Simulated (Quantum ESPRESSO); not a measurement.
# Wannier-interpolated electron–phonon scattering in Al (Fm-3m), part 4 of 6

Wanted: λ, Tc and ρ(T) of Al (Fm-3m) from Quantum ESPRESSO and EPW.

Quantum ESPRESSO 7.5; DFT PBE, scalar-relativistic, plane waves, PseudoDojo 0.4.1 norm-conserving pseudopotentials.

So far, coupling constant λ: step 8 (coupling and Tc: fine k 20×20×20, q 10×10×10, width 0.15 …) 0.461. Also resistivity at 300 K (μΩ cm): step 9 (resistivity: fine k 24×24×24, q 12×12×12, adaptive width …) 1.72.

## (10) Resistivity, input with a fault, fine q mesh 8×8×8, fine mesh 8×8×8

Another input is tried.

Contents of bad.in:

```
--
&inputepw
   prefix = 'x'
   outdir = './tmp'
   dvscf_dir = './save'
   elph = .true.
   etf_mem = 1
   nbndsub = 4
   use_ws = .true.
   vme = 'wannier'
   asr_typ = 'crystal'
   nk1 = 12
   nk2 = 12
   nk3 = 12
   nq1 = 4
   nq2 = 4
   nq3 = 4
   amass(1) = 26.9815
   epwwrite = .false.
   epwread = .true.
   wannierize = .false.
   nkf1 = 8
   nkf2 = 8
   nkf3 = 8
   nqf1 = 8
   nqf2 = 8
   nqf3 = 8
   mp_mesh_k = .true.
   scattering = .true.
   iterative_bte = .true.
   epmatkqread = .false.
   assume_metal = .true.
   int_mob = .false.
   carrier = .false.
   ngaussw = -99
   mob_maxiter = 200
   broyden_beta = 0.7
   fsthick = 0.32
   degaussw = 0.0
   nstemp = 6
   temps = 150 200 273 300 400 500
   restart = .false.
   selecqread = .false.
/
```

Launch:

```
$ OMP_NUM_THREADS=1 mpirun -n 8 epw.x -nk 8 -in bad.in > bad.out
```

The program printed:

```text
[the first part of the log is left out]
     =============================================================================================
     Start solving iterative Boltzmann Transport Equation
     =============================================================================================
     Iteration number:         1
     =============================================================================================
       Temp     Fermi        DOS        Population SR                 Conductivity
        [K]      [eV]    [states/Ry] [carriers per cell]               [Ohm.cm]^-1
     =============================================================================================
      150.000   8.0844   0.10391E-06  -0.56843E-13    0.649393E+07   -0.353570E-10   -0.707139E-10
                                       0.68212E-12   -0.353570E-10    0.649393E+07   -0.707139E-10
                                      -0.17053E-12   -0.235713E-10   -0.707139E-10    0.649393E+07
      200.000   8.0764   0.34981E-10  -0.28422E-13    0.409027E+07   -0.235713E-10    0.000000E+00
                                       0.28422E-13    0.471426E-10    0.409027E+07    0.117857E-09
                                      -0.11369E-12    0.000000E+00    0.942852E-10    0.409027E+07
      273.000   8.0646   0.00000E+00   0.28422E-13    0.236615E+07    0.883924E-11    0.117857E-10
                                       0.71054E-13    0.147321E-10    0.236615E+07    0.117857E-09
                                      -0.85265E-13    0.117857E-10    0.106071E-09    0.236615E+07
      300.000   8.0602   0.00000E+00   0.00000E+00    0.198951E+07    0.294641E-11    0.589283E-11
                                      -0.14211E-13    0.000000E+00    0.198951E+07   -0.589283E-10
                                      -0.14211E-12    0.589283E-11   -0.100178E-09    0.198951E+07
      400.000   8.0439   0.00000E+00   0.71054E-14    0.115487E+07    0.147321E-11    0.294641E-11
                                       0.21316E-13   -0.235713E-10    0.115487E+07    0.294641E-10
                                       0.56843E-13   -0.883924E-11    0.824996E-10    0.115487E+07
      500.000   8.0274   0.00000E+00   0.00000E+00    0.749708E+06    0.589283E-11    0.589283E-11
                                      -0.35527E-13   -0.589283E-11    0.749708E+06   -0.589283E-11
                                       0.00000E+00    0.000000E+00   -0.176785E-10    0.749708E+06
                                                      0.649393E+07    Max error
     [...]
     Iteration number:        35
     =============================================================================================
       Temp     Fermi        DOS        Population SR                 Conductivity
        [K]      [eV]    [states/Ry] [carriers per cell]               [Ohm.cm]^-1
     =============================================================================================
      150.000   8.0844   0.10391E-06   0.00000E+00    0.682725E+07   -0.824996E-10   -0.824996E-10
                                       0.22737E-12    0.471426E-10    0.682725E+07    0.235713E-09
                                       0.28422E-12    0.353570E-10    0.518569E-09    0.682725E+07
      200.000   8.0764   0.34981E-10   0.00000E+00    0.428482E+07    0.294641E-10    0.353570E-10
                                       0.28422E-13    0.412498E-10    0.428482E+07    0.282856E-09
                                      -0.28422E-12    0.117857E-10    0.471426E-09    0.428482E+07
      273.000   8.0646   0.00000E+00  -0.85265E-13    0.247169E+07   -0.176785E-10    0.000000E+00
                                       0.71054E-13   -0.412498E-10    0.247169E+07   -0.141428E-09
                                       0.85265E-13    0.000000E+00    0.235713E-10    0.247169E+07
      300.000   8.0602   0.00000E+00  -0.14211E-13    0.207691E+07    0.176785E-10    0.235713E-10
                                      -0.28422E-13    0.000000E+00    0.207691E+07    0.164999E-09
                                       0.56843E-13   -0.117857E-10   -0.648211E-10    0.207691E+07
      400.000   8.0439   0.00000E+00   0.31974E-13    0.120386E+07    0.294641E-11   -0.294641E-11
                                      -0.14211E-13   -0.147321E-11    0.120386E+07    0.235713E-10
                                       0.00000E+00   -0.294641E-11   -0.117857E-10    0.120386E+07
      500.000   8.0274   0.00000E+00   0.00000E+00    0.780939E+06   -0.117857E-10    0.147321E-11
                                       0.71054E-14    0.736603E-11    0.780939E+06   -0.324105E-10
                                      -0.71054E-14    0.147321E-11   -0.235713E-10    0.780939E+06
                                                      0.869855E-06    Max error
```

Elapsed: 3.8 s, on 8 MPI ranks of Arm Neoverse V2, shared host.

This step gave:

| Quantity | Value |
| --- | --- |
| iterations | 35 |
| resistivity at 300 K | 0.4815 μΩ cm |

Resistivity, by row:

```csv
T (K),rho_xx (μΩ cm),rho_yy,rho_zz,"relaxation-time approximation, mean of the axes (μΩ cm)"
150,0.1465,0.1465,0.1465,0.1884
200,0.2334,0.2334,0.2334,0.2973
273,0.4046,0.4046,0.4046,0.5114
300,0.4815,0.4815,0.4815,0.6075
400,0.8307,0.8307,0.8307,1.044
500,1.28,1.28,1.28,1.606
```

This input has a fine mesh far too coarse, and its ρ(300 K) = 0.481 μΩ cm is no result.

For the resistivity at 300 K, step 9 gave 1.72 μΩ cm; this run, with fine q mesh 8×8×8 and fine mesh 8×8×8, gives 0.481 μΩ cm (-72 %).

## (11) Resistivity: fine k 32×32×32, q 16×16×16, adaptive width, window 0.32 eV

At these temperatures only states within a few k_B T of the Fermi level carry current, so the mesh must be dense; it is refined.

bte-2.in, as its differences from bad.in of step 10:

```diff
@@ -21,8 +21,8 @@
    wannierize = .false.
-   nkf1 = 8
-   nkf2 = 8
-   nkf3 = 8
-   nqf1 = 8
-   nqf2 = 8
-   nqf3 = 8
+   nkf1 = 32
+   nkf2 = 32
+   nkf3 = 32
+   nqf1 = 16
+   nqf2 = 16
+   nqf3 = 16
    mp_mesh_k = .true.
```

Launch:

```
$ OMP_NUM_THREADS=1 mpirun -n 8 epw.x -nk 8 -in bte-2.in > bte-2.out
```

The program printed:

```text
[the first part of the log is left out]
     =============================================================================================
     Start solving iterative Boltzmann Transport Equation
     =============================================================================================
     Iteration number:         1
     =============================================================================================
       Temp     Fermi        DOS        Population SR                 Conductivity
        [K]      [eV]    [states/Ry] [carriers per cell]               [Ohm.cm]^-1
     =============================================================================================
      150.000   7.9775   0.28192E+00   0.00000E+00    0.747790E+06   -0.737279E-12    0.736612E-12
                                       0.35527E-14    0.920386E-12    0.747790E+06   -0.662943E-11
                                      -0.71020E-14    0.368310E-12   -0.110490E-11    0.747790E+06
      200.000   7.9788   0.15891E+00   0.00000E+00    0.610286E+06    0.551027E-12    0.368703E-12
                                       0.62172E-14   -0.108451E-14    0.610286E+06   -0.552165E-11
                                      -0.53291E-14    0.401520E-15   -0.365424E-12    0.610286E+06
      273.000   7.9804   0.44384E+00   0.00000E+00    0.462399E+06    0.278856E-12    0.461931E-12
                                      -0.53568E-14    0.276312E-12    0.462399E+06    0.165736E-11
                                      -0.27756E-16    0.364101E-12   -0.165736E-11    0.462399E+06
      300.000   7.9810   0.69920E+00   0.00000E+00    0.422282E+06   -0.278317E-14    0.369367E-12
                                       0.13323E-14   -0.110449E-11    0.422282E+06   -0.718188E-11
                                       0.13184E-14    0.740546E-12   -0.626113E-11    0.422282E+06
      400.000   7.9825   0.21109E+01  -0.44409E-15    0.319854E+06    0.438329E-13   -0.368030E-12
                                       0.26645E-14   -0.232129E-12    0.319854E+06   -0.387292E-11
                                      -0.20678E-14   -0.137842E-12   -0.926509E-12    0.319854E+06
      500.000   7.9836   0.29259E+01   0.00000E+00    0.260591E+06   -0.232549E-12    0.230733E-12
                                       0.18041E-14   -0.186291E-12    0.260591E+06    0.184151E-11
                                      -0.21927E-14    0.138657E-12    0.303849E-11    0.260591E+06
                                                      0.747790E+06    Max error
     [...]
     Iteration number:        33
     =============================================================================================
       Temp     Fermi        DOS        Population SR                 Conductivity
        [K]      [eV]    [states/Ry] [carriers per cell]               [Ohm.cm]^-1
     =============================================================================================
      150.000   7.9775   0.28192E+00   0.00000E+00    0.784986E+06    0.369176E-12    0.369482E-12
                                      -0.26645E-14    0.368149E-12    0.784986E+06   -0.589714E-11
                                      -0.62242E-14   -0.369999E-12   -0.739481E-12    0.784986E+06
      200.000   7.9788   0.15891E+00  -0.88818E-15    0.638022E+06    0.735275E-12    0.154010E-15
                                      -0.17764E-14   -0.369184E-12    0.638022E+06   -0.809976E-11
                                      -0.35458E-14   -0.368148E-12   -0.478504E-11    0.638022E+06
      273.000   7.9804   0.44384E+00   0.00000E+00    0.482004E+06   -0.365596E-12   -0.735251E-12
                                       0.17764E-14    0.252573E-15    0.482004E+06   -0.256948E-11
                                      -0.26784E-14    0.185503E-12   -0.349311E-11    0.482004E+06
      300.000   7.9810   0.69920E+00   0.00000E+00    0.439923E+06   -0.923468E-12   -0.367424E-12
                                       0.53568E-14    0.897671E-13    0.439923E+06   -0.257236E-11
                                       0.18041E-14    0.369180E-12    0.926509E-12    0.439923E+06
      400.000   7.9825   0.21109E+01   0.00000E+00    0.332701E+06    0.181999E-12    0.368427E-12
                                      -0.44409E-15    0.320444E-12    0.332701E+06    0.189906E-12
                                      -0.44409E-15    0.276352E-12    0.203141E-11    0.332701E+06
      500.000   7.9836   0.29259E+01   0.00000E+00    0.270826E+06   -0.483539E-13    0.464639E-13
                                      -0.22203E-15   -0.204417E-14    0.270826E+06    0.638772E-12
                                       0.22205E-14   -0.137687E-12    0.546703E-12    0.270826E+06
                                                      0.595348E-06    Max error
```

Elapsed: 2.2 min, on 8 MPI ranks.

Numbers from this step:

* iterations: 33
* resistivity at 300 K: 2.273 μΩ cm

Resistivity, by row:

```csv
T (K),rho_xx (μΩ cm),rho_yy,rho_zz,"relaxation-time approximation, mean of the axes (μΩ cm)"
150,1.274,1.274,1.274,1.631
200,1.567,1.567,1.567,1.979
273,2.075,2.075,2.075,2.596
300,2.273,2.273,2.273,2.84
400,3.006,3.006,3.006,3.735
500,3.692,3.692,3.692,4.575
```

ρ(300 K) = 2.27 μΩ cm, against 1.72 before (+32 %); the relaxation-time start gave 2.84. The largest adaptive width printed is 0.78 eV, against a window of 0.32 eV outside which no state is counted.

## (12) Coupling and Tc: fine k 32×32×32, q 16×16×16, width 0.1 eV, window 0.41 eV

The sum is repeated with other meshes, delta width and window to test it.

Contents of a2f-2.in:

```
--
&inputepw
   prefix = 'x'
   outdir = './tmp'
   dvscf_dir = './save'
   elph = .true.
   etf_mem = 1
   nbndsub = 4
   use_ws = .true.
   vme = 'wannier'
   asr_typ = 'crystal'
   nk1 = 12
   nk2 = 12
   nk3 = 12
   nq1 = 4
   nq2 = 4
   nq3 = 4
   amass(1) = 26.9815
   epwwrite = .false.
   epwread = .true.
   wannierize = .false.
   nkf1 = 32
   nkf2 = 32
   nkf3 = 32
   nqf1 = 16
   nqf2 = 16
   nqf3 = 16
   mp_mesh_k = .true.
   ephwrite = .true.
   eliashberg = .true.
   liso = .true.
   limag = .true.
   tc_linear = .true.
   tc_linear_solver = 'lapack'
   fsthick = 0.41
   degaussw = 0.1
   degaussq = 0.5
   nqstep = 500
   muc = 0.13
   wscut = 0.3
   nsiter = 500
   nstemp = 7
   temps = 0.5 1.0 2.0 4.0 8.0 16.0 32.0
/
```

Launch:

```
$ OMP_NUM_THREADS=1 mpirun -n 8 epw.x -nk 8 -in a2f-2.in > a2f-2.out
```

The program printed:

```text
[the first part of the log is left out]
            Electron smearing (eV) =    0.100000000000000D+00
                 Fermi window (eV) =    0.410000000000000D+00
     Finish writing .ephmat files
     ===================================================================
     Memory usage:  VmHWM =        43Mb
                   VmPeak =       519Mb
     ===================================================================
     Finish writing dos file x.dos
     Finish writing phdos files x.phdos and x.phdos_proj
     ===================================================================
     Solve isotropic Eliashberg equations
     ===================================================================
     Finish reading freq file
                  Fermi level (eV) =     7.9818850683E+00
     DOS(states/spin/eV/Unit Cell) =     1.8493441755E-01
            Electron smearing (eV) =     1.0000000000E-01
                 Fermi window (eV) =     4.1000000000E-01
     Nr irreducible k-points within the Fermi shell =       136 out of       897
           2 bands within the Fermi window
     Finish reading egnv file
     Max nr of q-points =       662
     Finish reading ikmap files
     Start reading .ephmat files
     Finish reading .ephmat files
     a2f file is not found to estimate initial gap: calculating a2f files
     Finish reading a2f file
     Electron-phonon coupling strength =    0.4688254
     Estimated Tc using McMillan expression =   1.5070 K for muc =   0.1300
     Estimated Tc using Allen-Dynes modified McMillan expression =   1.5326 K
     Estimated Tc using SISSO machine learning model =   1.5834 K
     Estimated w_log =  24.9138 meV
     Estimated BCS superconducting gap using McMillan Tc =   0.2286 meV
     WARNING WARNING WARNING
     The code may crash since tempsmax =   32.000 K is larger than McMillan Tc =     1.507 K
     Start: Solving (isotropic) linearized Eliashberg equation with solver = lapack
     For the first Temp.    0.50  K
       Total number of frequency points nsiw(     1) =   1108
       Cutoff frequency wscut =     0.3001
     Superconducting transition temp. Tc is the one which has Max. eigenvalue close to 1
      -----------------------------------------------------------------
             Temp.       Max.         nsiw     wscut    Nr. of iters
             (K)       eigenvalue    (itemp)   (eV)      to Converge
      -----------------------------------------------------------------
             0.50      1.5346645     1108      0.3001        1
             1.00      1.3050371      554      0.3002        1
             2.00      1.0771288      277      0.3005        1
             4.00      0.8519615      139      0.3021        1
             8.00      0.6301800       69      0.3010        1
            16.00      0.4162152       35      0.3075        1
            32.00      0.2161621       17      0.3032        1
      -----------------------------------------------------------------
     Finish: Solving (isotropic) linearized Eliashberg equation
```

It took 2.6 min on 8 MPI ranks; 20 min of CPU time.

This step gave:

```
coupling constant λ                  : 0.4688
log mean phonon energy ħω_log        : 24.91 meV
density of states at the Fermi level : 0.1849 states/eV a spin and cell
Fermi level on the fine mesh         : 7.982 eV
```

The a2F by phonon energy; read off at these points:

```csv
phonon energy (meV),a2F
2.0,0
3.0,1.6e-4
4.0,0.00547
5.0,0.00108
6.0,0.00261
7.0,0.0156
8.0,0.0314
9.0,0.0143
10.0,0.0290
11.0,0.0362
12.0,0.0320
13.0,0.0324
14.0,0.0517
15.0,0.0494
16.0,0.0576
17.0,0.0986
18.0,0.126
19.0,0.175
20.0,0.139
21.0,0.191
22.0,0.177
23.0,0.203
24.0,0.255
25.0,0.199
26.0,0.162
27.0,0.216
27.4,0.232
28.0,0.148
29.0,0.238
29.2,0.238
30.0,0.166
31.0,0.226
32.0,0.271
32.3,0.281
33.0,0.198
34.0,0.343
35.0,0.650
35.5,0.738
36.0,0.694
37.0,0.575
38.0,0.282
39.0,0.152
40.0,0.0116
41.0,1.8e-5
```

λ = 0.469 and ħω_log = 24.9 meV, against 0.461 and 25.1 with fine k 20×20×20, q 10×10×10, width 0.15 eV (+2 % in λ). The eigenvalue passes 1 near 2.5 K.

(Part 4 of 6 ends here.)

[The logs of pw.x and epw.x are selected lines.]

[Logs are printed without paths, hosts, clocks, repeated set-up lines and the standing remarks that a program may print on its own settings, such as how far it seeks lower states.]

[Hosts, paths, dates, database ids (printed as entryN), source tags and the programs' standing remarks are cut or masked in the printed files.]
